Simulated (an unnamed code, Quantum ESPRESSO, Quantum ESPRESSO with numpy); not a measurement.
# Quantum ESPRESSO and the unnamed code on the carriers of Sr2SeS (invented, CuAu-ordered zincblende type), part 3 of 5

Wanted: the same band-edge quantities of Sr2SeS (invented, CuAu-ordered zincblende type) from two programs at one cell.

Quantum ESPRESSO 7.5 and the unnamed code; DFT LDA, scalar-relativistic, plane waves, GBRV ultrasoft pseudopotentials (the session's first sound run).

So far. Step 2 (Ground state, Quantum ESPRESSO): At this level the gap is 2.60 eV on the k-mesh of the self-consistent run, which can miss the band edges.

## 4. Effective masses, Quantum ESPRESSO

The curvature is taken from levels at small steps around each extremum, in 13 directions and at two step lengths.

bands.in

```
 &control
  verbosity = 'high'
    calculation='bands',
    prefix='x',
    outdir='./tmp',
    pseudo_dir='./pseudo',
 /
 &system
  nbnd = 26
    ibrav=0,
    nat=4,
    ntyp=3,
    ecutwfc=40.0,
    ecutrho=240.0,
    occupations='fixed',
 /
 &electrons
  diago_full_acc = .true.
  diago_thr_init = 1.0d-9
    conv_thr=1.0d-12,
    mixing_beta=0.7,
    electron_maxstep=100,
 /
ATOMIC_SPECIES
 S      32.0600  S.upf
 Se     78.9710  Se.upf
 Sr     87.6200  Sr.upf
CELL_PARAMETERS angstrom
     4.695997704    0.000000000    0.000000000
     0.000000000    4.695997704    0.000000000
     0.000000000    0.000000000    6.643879119
ATOMIC_POSITIONS crystal
 S      0.000000000   0.000000000   0.000000000
 Se     0.500000000   0.500000000   0.500000000
 Sr     0.000000000   0.500000000   0.237916305
 Sr     0.500000000   0.000000000   0.762083695
K_POINTS crystal
 212
   0.000000000  0.000000000  0.000000000 1
   0.005979130  0.000000000  0.000000000 1
   0.000000000  0.005979130  0.000000000 1
   0.000000000  0.000000000  0.008459250 1
   0.004227883  0.004227883  0.000000000 1
   0.004227883 -0.004227883  0.000000000 1
   0.004227883  0.000000000  0.005981593 1
   0.004227883  0.000000000 -0.005981593 1
      [... 204 more points cut here ...]
```

Run with:

```bash
> OMP_NUM_THREADS=1 mpirun -n 4 pw.x -nk 4 -in bands.in > bands.out
```

Log:

```text
[banner, memory and clock lines left out]
Program PWSCF v.7.5

     Atomic positions and unit cell read from directory:
     ./tmp/x.save/

     Message from routine setup:
     using ibrav=0 with symmetry is DISCOURAGED, use correct ibrav instead

     G-vector sticks info

     bravais-lattice index     =            0
     lattice parameter (alat)  =       8.8741  a.u.
     unit-cell volume          =     988.7217 (a.u.)^3
     number of atoms/cell      =            4
     number of atomic types    =            3
     number of electrons       =        32.00
     number of Kohn-Sham states=           26
     kinetic-energy cutoff     =      40.0000  Ry
     charge density cutoff     =     240.0000  Ry
     Exchange-correlation= SLA  PZ   NOGX NOGC
                           (   1   1   0   0   0   0   0)

     celldm(1)=   8.874150  celldm(2)=   0.000000  celldm(3)=   0.000000
     celldm(4)=   0.000000  celldm(5)=   0.000000  celldm(6)=   0.000000

     crystal axes: (cart. coord. in units of alat)
               a(1) = (   1.000000   0.000000   0.000000 )
               a(2) = (   0.000000   1.000000   0.000000 )
               a(3) = (   0.000000   0.000000   1.414796 )

     reciprocal axes: (cart. coord. in units 2 pi/alat)
               b(1) = (  1.000000  0.000000  0.000000 )
               b(2) = (  0.000000  1.000000  0.000000 )
               b(3) = (  0.000000  0.000000  0.706816 )

     PseudoPot. # 1 for S  read from file:
     ./pseudo/S.upf
     Pseudo is Ultrasoft + core correction, Zval =  6.0
     Using radial grid of  907 points,  6 beta functions with:
                l(1) =   0
                l(2) =   0
                l(3) =   1
                l(4) =   1
                l(5) =   2
                l(6) =   2
     Q(r) pseudized with  8 coefficients,  rinner =    1.300   1.300   1.300
                                                       1.300   1.300

     PseudoPot. # 2 for Se read from file:
     ./pseudo/Se.upf
     Pseudo is Ultrasoft + core correction, Zval =  6.0
     Using radial grid of  877 points,  6 beta functions with:
                l(1) =   0
                l(2) =   0
                l(3) =   1
                l(4) =   1
                l(5) =   2
                l(6) =   2
     Q(r) pseudized with  8 coefficients,  rinner =    1.300   1.300   1.300
                                                       1.300   1.300

     PseudoPot. # 3 for Sr read from file:
     ./pseudo/Sr.upf
     Pseudo is Ultrasoft + core correction, Zval = 10.0
     Using radial grid of  883 points,  6 beta functions with:
                l(1) =   0
                l(2) =   0
                l(3) =   1
                l(4) =   1
                l(5) =   2
                l(6) =   2
     Q(r) pseudized with  6 coefficients,  rinner =    1.400   1.400   1.400
                                                       1.400   1.400

     atomic species   valence    mass     pseudopotential
     S                 6.00    32.06000     S ( 1.00)
     Se                6.00    78.97100     Se( 1.00)
     Sr               10.00    87.62000     Sr( 1.00)

      8 Sym. Ops. (no inversion) found

   Cartesian axes

     site n.     atom                  positions (alat units)
         1        S      tau(   1) = (   0.0000000   0.0000000   0.0000000  )
         2        Se     tau(   2) = (   0.5000000   0.5000000   0.7073980  )
         3        Sr     tau(   3) = (   0.0000000   0.5000000   0.3366031  )
         4        Sr     tau(   4) = (   0.5000000   0.0000000   1.0781930  )

   Crystallographic axes

     site n.     atom                  positions (cryst. coord.)
         1        S      tau(   1) = (  0.0000000  0.0000000  0.0000000  )
         2        Se     tau(   2) = (  0.5000000  0.5000000  0.5000000  )
         3        Sr     tau(   3) = (  0.0000000  0.5000000  0.2379163  )
         4        Sr     tau(   4) = (  0.5000000  0.0000000  0.7620837  )

     number of k points=   212
                       cart. coord. in units 2pi/alat
        k(    1) = (   0.0000000   0.0000000   0.0000000), wk =   0.0094340
        k(    2) = (   0.0059791   0.0000000   0.0000000), wk =   0.0094340
        k(    3) = (   0.0000000   0.0059791   0.0000000), wk =   0.0094340
        k(    4) = (   0.0000000   0.0000000   0.0059791), wk =   0.0094340
        k(    5) = (   0.0042279   0.0042279   0.0000000), wk =   0.0094340
        k(    6) = (   0.0042279  -0.0042279   0.0000000), wk =   0.0094340
        [...]

                       cryst. coord.
        k(    1) = (   0.0000000   0.0000000   0.0000000), wk =   0.0094340
        k(    2) = (   0.0059791   0.0000000   0.0000000), wk =   0.0094340
        k(    3) = (   0.0000000   0.0059791   0.0000000), wk =   0.0094340
        k(    4) = (   0.0000000   0.0000000   0.0084592), wk =   0.0094340
        k(    5) = (   0.0042279   0.0042279   0.0000000), wk =   0.0094340
        k(    6) = (   0.0042279  -0.0042279   0.0000000), wk =   0.0094340
        [...]

     Dense  grid:    61997 G-vectors     FFT dimensions: (  45,  45,  64)

     Smooth grid:    33807 G-vectors     FFT dimensions: (  36,  36,  54)

     Check: negative core charge=   -0.000003

     The potential is recalculated from file :
     ./tmp/x.save/charge-density

     negative rho (up, down):  1.322E-01 0.000E+00
     Starting wfcs are   34 randomized atomic wfcs

     Band Structure Calculation
     Davidson diagonalization with overlap

     Computing kpt #:     1  of    53 on this pool

     Computing kpt #:     2  of    53 on this pool

     Computing kpt #:     3  of    53 on this pool

     Computing kpt #:     4  of    53 on this pool

     Computing kpt #:     5  of    53 on this pool

     Computing kpt #:     6  of    53 on this pool

     Computing kpt #:     7  of    53 on this pool

     Computing kpt #:     8  of    53 on this pool
     c_bands:  1 eigenvalues not converged

     Computing kpt #:     9  of    53 on this pool

     Computing kpt #:    10  of    53 on this pool

     Computing kpt #:    11  of    53 on this pool

     Computing kpt #:    12  of    53 on this pool

     Computing kpt #:    13  of    53 on this pool

     Computing kpt #:    14  of    53 on this pool

     Computing kpt #:    15  of    53 on this pool

     Computing kpt #:    16  of    53 on this pool

[...]
c_bands:  1 eigenvalues not converged

[...]
Computing kpt #:    46  of    53 on this pool

     Computing kpt #:    47  of    53 on this pool

     Computing kpt #:    48  of    53 on this pool

     Computing kpt #:    49  of    53 on this pool

     Computing kpt #:    50  of    53 on this pool

     Computing kpt #:    51  of    53 on this pool

     Computing kpt #:    52  of    53 on this pool

     Computing kpt #:    53  of    53 on this pool

     ethr =  1.00E-09,  avg # of iterations = 55.3

     End of band structure calculation

          k = 0.0000 0.0000 0.0000 (  4185 PWs)   bands (ev):

   -30.2651 -30.2568 -12.5615 -12.3903 -12.3903 -12.3351 -12.3295 -12.3295
    -7.4412  -6.8504   1.4895   2.3332   2.3332   2.3953   2.8832   2.8832
     5.4793   6.2517   7.8204   8.5074   8.5507   9.6871   9.6871   9.9013
    10.7344  10.7713

          k = 0.0060 0.0000 0.0000 (  4185 PWs)   bands (ev):

   -30.2651 -30.2568 -12.5615 -12.3903 -12.3903 -12.3351 -12.3295 -12.3295
    -7.4411  -6.8504   1.4897   2.3329   2.3332   2.3953   2.8829   2.8832
     5.4800   6.2518   7.8204   8.5068   8.5506   9.6852   9.6878   9.9030
    10.7346  10.7711

          k = 0.0000 0.0060 0.0000 (  4185 PWs)   bands (ev):

   -30.2651 -30.2568 -12.5615 -12.3903 -12.3903 -12.3351 -12.3295 -12.3295
    -7.4411  -6.8504   1.4897   2.3329   2.3332   2.3953   2.8829   2.8832
     5.4800   6.2518   7.8204   8.5068   8.5506   9.6852   9.6878   9.9030
    10.7346  10.7711

          k = 0.0000 0.0000 0.0060 (  4185 PWs)   bands (ev):

   -30.2651 -30.2568 -12.5615 -12.3903 -12.3903 -12.3351 -12.3295 -12.3295
    -7.4411  -6.8505   1.4896   2.3332   2.3332   2.3949   2.8831   2.8831
     5.4801   6.2519   7.8209   8.5075   8.5499   9.6874   9.6874   9.9010
    10.7349  10.7715

     [... levels at further points cut ...]
          k =-0.4655-0.5345-0.0345 (  4214 PWs)   bands (ev):

   -30.2571 -30.2570 -12.5667 -12.5538 -12.4027 -12.3856 -12.3841 -12.3642
    -7.0893  -6.7072   1.4964   1.5056   2.7478   2.8043   2.8093   2.8489
     6.1322   6.3146   7.8148   7.8481   9.4808   9.6598   9.6842   9.8936
     9.9458  10.0740

     XML data file, pseudopotentials, collected wavefunctions
```

Numbers from this step:

* gap: 2.596 eV
* least direct gap at the extrema: 2.596 eV

Principal masses from central differences at 0.008 and 0.03 1/Å; none where several bands meet, where no mass tensor could be fitted or where the gap at the point is too small for a parabola; 0.04 and 0.08 1/Å away from Γ, extrapolated to zero step, since the plane-wave count jumps with k. Band extrema:

| band | point | k1 | k2 | k3 | valleys in the zone | degeneracy | E - E_VBM (eV) | direct gap there (eV) | m1 (m_e) | m2 (m_e) | m3 (m_e) | DOS mass of one valley (m_e) | conductivity mass (m_e) | non-parabolicity (1/eV) |
| --- | --- | --- | --- | --- | --- | --- | --- | --- | --- | --- | --- | --- | --- | --- |
| conduction | Γ | 0 | 0 | 0 | 1 | 1 | 2.596 | 2.596 | 0.313 | 0.336 | 0.336 | 0.328 | 0.328 | - |
| conduction | M | -0.5 | -0.5 | 0 | 1 | 1 | 3.24 | 3.264 | 2.49 | 2.49 | 3.48 | 2.78 | 2.75 | - |
| valence | Γ | 0 | 0 | 0 | 1 | 2 | 0 | 2.596 | - | - | - | - | - | - |
| valence | M | -0.5 | -0.5 | 0 | 1 | 1 | -0.0246 | 3.264 | 1.55 | 1.55 | 60.8 | 5.27 | 2.3 | - |

Cartesian directions of the cell. Directional masses, by row:

| band | point | branch from the edge | offset from the edge (eV) | m along 100 (m_e) | m along 010 (m_e) | m along 001 (m_e) | m along 110 (m_e) | m along 101 (m_e) | m along 011 (m_e) | m along 111 (m_e) |
| --- | --- | --- | --- | --- | --- | --- | --- | --- | --- | --- |
| conduction | Γ | 1 | 0 | 0.336 | 0.336 | 0.313 | 0.336 | 0.324 | 0.324 | 0.328 |
| conduction | M | 1 | 0 | 2.49 | 2.49 | 3.48 | 2.49 | 2.9 | 2.9 | 2.75 |
| valence | Γ | 1 | 0 | 10.2 | 10.2 | 3.28 | 3.28 | 4.96 | 4.96 | 3.27 |
| valence | Γ | 2 | 0 | 0.809 | 0.809 | 3.28 | 0.974 | 1.3 | 1.3 | 1.27 |
| valence | M | 1 | 0 | 1.54 | 1.54 | 53.4 | 1.55 | 3.03 | 3.03 | 2.3 |
| valence | M | 2 | 0.0401 | 9.69 | 9.69 | 0.896 | 37.7 | 1.63 | 1.63 | 2.56 |
| valence | M | 3 | 0.0401 | 3.61 | 3.61 | 0.896 | 2.81 | 1.44 | 1.44 | 1.64 |

The refined gap is 2.596 eV, within a few meV of the value on the ground-state mesh.

## 5. Transport from the interpolated bands, Quantum ESPRESSO

The bands are interpolated by star functions and summed on a fine mesh. With rigid bands and one relaxation time τ, the Seebeck coefficient is free of τ and the conductivities scale with it.

This step: DFT LDA, scalar-relativistic, plane waves, GBRV ultrasoft pseudopotentials (Quantum ESPRESSO with numpy post-processing).

Numbers from this step:

```
hole density-of-states mass at 300 K     : 10.4 m_e, all valleys
electron density-of-states mass at 300 K : 0.338 m_e, all valleys; rough where light
gap used                                 : 2.596 eV
```

Mean of the diagonal. The Seebeck coefficient by n-type doping:

| n-type doping (cm^-3) | 300 K (μV/K) | 600 K (μV/K) | 900 K (μV/K) |
| --- | --- | --- | --- |
| 1.0e17 | -550 | -641 | -695 |
| 1.0e18 | -353 | -443 | -497 |
| 3.0e18 | -262 | -350 | -403 |
| 1.0e19 | -168 | -250 | -302 |
| 3.0e19 | -97.7 | -165 | -213 |
| 1.0e20 | -47.1 | -90 | -128 |
| 3.0e20 | -21.9 | -46 | -77.6 |
| 1.0e21 | -26 | -52.6 | -80 |

Mean of the diagonal. Seebeck coefficient against p-type doping:

| p-type doping (cm^-3) | 300 K (μV/K) | 600 K (μV/K) | 900 K (μV/K) |
| --- | --- | --- | --- |
| 1.0e17 | 1006 | 1082 | 1112 |
| 1.0e18 | 808 | 884 | 913 |
| 3.0e18 | 713 | 789 | 819 |
| 1.0e19 | 609 | 686 | 715 |
| 3.0e19 | 515 | 591 | 620 |
| 1.0e20 | 412 | 487 | 516 |
| 3.0e20 | 321 | 393 | 422 |
| 1.0e21 | 226 | 290 | 318 |

Settings: bands on 12×12×10 points, 1094 star functions (5 a point), sums on 72×72×50; no shift of the gap.

## 6. Deformation potentials, Quantum ESPRESSO

Levels of different cells share no zero. Differences between bands need none; single edges are taken against the potential at the nuclei and a deep semicore band.

Numbers from this step:

| Item | Value |
| --- | --- |
| modulus for uniform scaling (Voigt) | 35.1 GPa |
| conduction volume potential | 1.366 eV, from the deepest semicore band |
| valence volume potential | 3.258 eV, from the deepest semicore band |
| longitudinal constants | 43.6, 43.6, 36.6 GPa, along x, y and z of the run's Cartesian frame, ions relaxed |
| effective acoustic potentials | 1.37, 3.88 eV, electrons and holes, as the scattering model takes them: the volume part, with a shear part where a uniaxial potential or b and d were obtained; below cubic symmetry the r.m.s. over the strain directions that were run, each counted once |
| bulk modulus | 35.1 GPa |
| volume deformation potential of the gap | -1.892 eV, dE_gap/dlnV |
| pressure coefficient of the gap | 54.9 meV/GPa |

Central differences at +-0.01; hydro per unit volume strain; mean over a degenerate set; potential at the nuclei: smooth potential under a Gaussian of 0.2 Å, mean over atoms; neither reference gives absolute potentials. Deformation, by row:

| strain | band | point | kx (Å⁻¹) | ky (Å⁻¹) | kz (Å⁻¹) | dE/d(strain), from the electrostatic potential at the nuclei (eV) | the same from the deepest semicore band (eV) | lowest branch less the mean (eV) | highest branch less the mean (eV) |
| --- | --- | --- | --- | --- | --- | --- | --- | --- | --- |
| hydro | conduction | Γ | 0 | 0 | 0 | 0.291 | 1.366 | - | - |
| hydro | conduction | M | -0.669 | -0.669 | 0 | 2.313 | 3.388 | - | - |
| hydro | valence | Γ | 0 | 0 | 0 | 2.183 | 3.258 | 0 | 0 |
| xx | conduction | Γ | 0 | 0 | 0 | 0.362 | 1.446 | - | - |
| xx | conduction | M | -0.669 | -0.669 | 0 | 1.984 | 3.068 | - | - |
| xx | valence | Γ | 0 | 0 | 0 | 1.509 | 2.593 | -1.669 | 1.669 |
| zz | conduction | Γ | 0 | 0 | 0 | 0.21 | 1.285 | - | - |
| zz | conduction | M | -0.669 | -0.669 | 0 | 3.047 | 4.121 | - | - |
| zz | valence | Γ | 0 | 0 | 0 | 3.458 | 4.533 | 0 | 0 |

One per cent more volume, by uniform scaling, moves the gap of 2.60 eV by -19 meV.

(Continued in part 4 of 5.)

[Launcher and loader lines and one remark on files are left out of these logs.]

[Logs are printed without paths, hosts, clocks, repeated set-up lines and the standing remarks that a program may print on its own settings, such as how far it seeks lower states.]

[Hosts, paths, dates, database ids (printed as entryN), source tags and the programs' standing remarks are cut or masked in the printed files.]
